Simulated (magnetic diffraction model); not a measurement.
# Which magnetic order? Co5Te7W2

Space group C2 (no. 5), a = 13.3220 Å, b = 5.9640 Å, c = 9.4410 Å, β = 99.24°.

```csv
site,atom,x,y,z
4c,W,0.9225,0.2249,0.7819
4c,Te,0.7745,0.9668,0.8595
4c,Te,0.5786,0.4672,0.7049
4c,Te,0.8514,0.4917,0.5588
2a,Te,0,0.5085,0
4c,Co,0.7175,0.7308,0.6409
4c,Co,0.6409,0.2461,0.9223
2b,Co,0,0.7433,1/2
```

This is a made-up structure (elements placed in a structure type, unrelaxed), so the numbers test the method and describe no known phase.

Only Co is taken to order (form factors of Co2+); orders and moment sizes are assumed, and not adapted to the symmetry. Radiation: neutrons of λ = 1.8 Å, 5° to 30°; isotropic B of 0.2 Å² (W), 0.3 Å² (Te) and 0.34 Å² (Co). Simulated constant-wavelength pattern: nuclear and magnetic terms add, the magnetic one as |2.695 fm × Σ f S⊥ exp(2πi Q·r) exp(−B s²)|², summed over all Q at one angle with the factor 1/(sin²θ cos θ). For collinear order S is the moment m, which repeats by lattice and centring translations R with the sign exp(−2πi k·R). Free-ion form factors, Sears's scattering lengths of 1992, no absorption; a label names one of the reflections at its angle. The strongest nuclear line in the range is 100, and lines under 0.2 are left out.

Above the ordering temperature:

```csv
2θ (°),index,I
11.09,(0 0 1),0.8
17.76,(2 0 -1),39.1
19.08,(1 1 0),29.3
20.71,(2 0 1),2.9
21.46,(1 1 -1),60.1
22.27,(0 0 2),26.5
22.75,(1 1 1),33.7
28.48,(1 1 -2),100.0
29.43,(2 0 2),54.5
29.53,(3 1 0),4.8
```

Below it (cell unchanged):

| 2θ (°) | I |
| --- | --- |
| 5.54 | 90.7 |
| 11.09 | 0.8 |
| 15.82 | 227.7 |
| 16.66 | 53.7 |
| 17.52 | 135.0 |
| 17.76 | 39.1 |
| 19.08 | 29.3 |
| 19.52 | 329.9 |
| 20.23 | 2650.7 |
| 20.71 | 2.9 |
| 21.05 | 515.3 |
| 21.46 | 60.1 |
| 22.27 | 26.5 |
| 22.75 | 33.7 |
| 24.57 | 73.4 |
| 24.80 | 48.5 |
| 26.27 | 154.7 |
| 27.95 | 2.3 |
| 28.48 | 100.0 |
| 29.33 | 160.5 |
| 29.43 | 54.5 |
| 29.53 | 4.8 |
| 29.87 | 11.7 |

**Question.** Find the propagation vector, then choose among these models:
A. collinear moments along [001], 1.71 μB on Co; signs + at (0.7175, 0.7308, 0.6409), − at (0.7825, 0.2308, 0.3591), − at (0.6409, 0.2461, 0.9223), + at (0.8591, 0.7461, 0.0777), + at (0, 0.7433, 1/2)
B. collinear moments along [101], 1.71 μB on Co; signs + at (0.7175, 0.7308, 0.6409), + at (0.7825, 0.2308, 0.3591), + at (0.6409, 0.2461, 0.9223), + at (0.8591, 0.7461, 0.0777), − at (0, 0.7433, 1/2)
C. collinear moments along [001], 1.71 μB on Co; signs + at (0.7175, 0.7308, 0.6409), + at (0.7825, 0.2308, 0.3591), + at (0.6409, 0.2461, 0.9223), + at (0.8591, 0.7461, 0.0777), − at (0, 0.7433, 1/2)
D. collinear moments along [101], 1.71 μB on Co; signs + at (0.7175, 0.7308, 0.6409), − at (0.7825, 0.2308, 0.3591), − at (0.6409, 0.2461, 0.9223), + at (0.8591, 0.7461, 0.0777), + at (0, 0.7433, 1/2)

The new lines index as (0 0 1/2) at 5.54°, (2 0 -1/2) at 15.82°, (0 0 3/2) at 16.66° and (2 0 1/2) at 17.52°, that is as H ± k with k = (0 0 3/2). Half indices mean that the moments reverse under translations with k·R a half-integer, and the magnetic cell has twice the primitive volume.

Magnetic intensity, observed (below minus above) and for each model:

| 2θ (°) | index | observed | A | B | C | D |
| --- | --- | --- | --- | --- | --- | --- |
| 5.54 | (0 0 1/2) | 90.7 | 90.7 | 1660.4 | 69.5 | 2168.2 |
| 15.82 | (2 0 -1/2) | 227.7 | 227.7 | 27.6 | 42.2 | 148.7 |
| 16.66 | (0 0 3/2) | 53.7 | 53.7 | 346.6 | 14.5 | 1283.0 |
| 17.52 | (2 0 1/2) | 135.0 | 135.0 | 128.2 | 3289.8 | 5.3 |
| 19.52 | (1 1 -1/2) | 329.9 | 329.9 | 38.0 | 36.1 | 347.1 |
| 20.23 | (1 1 1/2) | 2650.7 | 2650.7 | 465.0 | 583.0 | 2114.2 |
| 21.05 | (2 0 -3/2) | 515.3 | 515.3 | 325.6 | 129.5 | 1295.7 |
| 24.57 | (1 1 -3/2) | 73.4 | 73.4 | 3269.7 | 1828.8 | 131.3 |

Model A matches.

The structure used: k = (0 0 3/2), collinear moments along [001], 1.71 μB on Co; signs + at (0.7175, 0.7308, 0.6409), − at (0.7825, 0.2308, 0.3591), − at (0.6409, 0.2461, 0.9223), + at (0.8591, 0.7461, 0.0777), + at (0, 0.7433, 1/2).

[Logs are printed without paths, hosts, clocks, repeated set-up lines and the standing remarks that a program may print on its own settings, such as how far it seeks lower states.]
